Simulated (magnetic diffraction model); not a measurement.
## Magnetic neutron pattern of Rb8NdP4S16

Space group I222 (no. 23), a = 9.3210 Å, b = 10.2120 Å, c = 19.0270 Å.

| site | atom | x | y | z |
| --- | --- | --- | --- | --- |
| 2d | Nd | 0 | 1/2 | 0 |
| 8k | Rb | 0.8710 | 0.7374 | 0.5801 |
| 4i | Rb | 0 | 0 | 0.7894 |
| 4j | Rb | 1/2 | 0 | 0.7473 |
| 8k | S | 0.9762 | 0.2934 | 0.8921 |
| 8k | S | 0.7489 | 0.7379 | 0.7671 |
| 8k | S | 0.7895 | 0.4140 | 0.5776 |
| 8k | S | 0.7187 | 0.5670 | 0.9366 |
| 8k | P | 0.7924 | 0.7282 | 0.8758 |

This is a made-up structure (elements placed in a structure type, unrelaxed), so the numbers test the method and describe no known phase.

Only Nd is taken to order (form factors of Nd3+); orders and moment sizes are assumed, and not adapted to the symmetry. Radiation: neutrons of λ = 1.594 Å, 5° to 30°; isotropic B of 0.48 Å² (Nd), 0.49 Å² (Rb), 0.71 Å² (S) and 0.58 Å² (P). Simulated constant-wavelength pattern: nuclear and magnetic terms add, the magnetic one as |2.695 fm × Σ f S⊥ exp(2πi Q·r) exp(−B s²)|², summed over all Q at one angle with the factor 1/(sin²θ cos θ). For collinear order S is the moment m, which repeats by lattice and centring translations R with the sign exp(−2πi k·R). Free-ion form factors, Sears's scattering lengths of 1992, no absorption; a label names one of the reflections at its angle. The strongest nuclear line in the range is 100, and lines under 0.2 are left out.

Assume the order k = (0 0 0), collinear moments along [110], 2.2 μB on Nd.

Predict the pattern, nuclear and magnetic parts apart.

```csv
2θ (°),index,nuclear,magnetic
9.61,(0 0 2),0.5,3.9
10.16,(0 1 1),12.5,4.0
10.93,(1 0 1),1.0,3.8
13.30,(1 1 0),20.8,2.0
16.43,(1 1 2),27.1,3.5
17.01,(0 1 3),17.4,2.0
17.48,(1 0 3),12.7,1.9
17.96,(0 2 0),12.5,0.5
19.29,(0 0 4),1.6,0.9
19.69,(2 0 0),0.4,0.5
20.41,(0 2 2),14.3,0.9
21.07,(1 2 1),22.5,1.6
21.96,(2 0 2),16.3,0.9
22.21,(2 1 1),24.8,1.5
23.50,(1 1 4),20.4,2.1
25.17,(1 2 3),2.7,1.4
25.83,(0 1 5),0.5,0.9
26.14,(2 1 3),62.8,1.3
26.15,(1 0 5),21.3,0.9
26.48,(0 2 4),100.0,0.7
26.77,(2 2 0),58.6,0.5
27.52,(0 3 1),0.1,0.4
27.70,(2 0 4),27.4,0.7
28.51,(2 2 2),76.7,0.9
28.87,(1 3 0),1.6,0.4
29.11,(0 0 6),63.8,0.4
```

The strongest magnetic line in the range is (0 1 1) at 10.16° (4.0). On top of the Lorentz factor, which all lines share, magnetic lines fade with angle because f falls: for Nd3+ it is 0.98, 0.90, 0.79 and 0.54 at sin θ/λ = 0.1, 0.2, 0.3 and 0.5 Å⁻¹, while nuclear lengths stay constant. The net moment is 2.20 μB a primitive cell.

[Logs are printed without paths, hosts, clocks, repeated set-up lines and the standing remarks that a program may print on its own settings, such as how far it seeks lower states.]
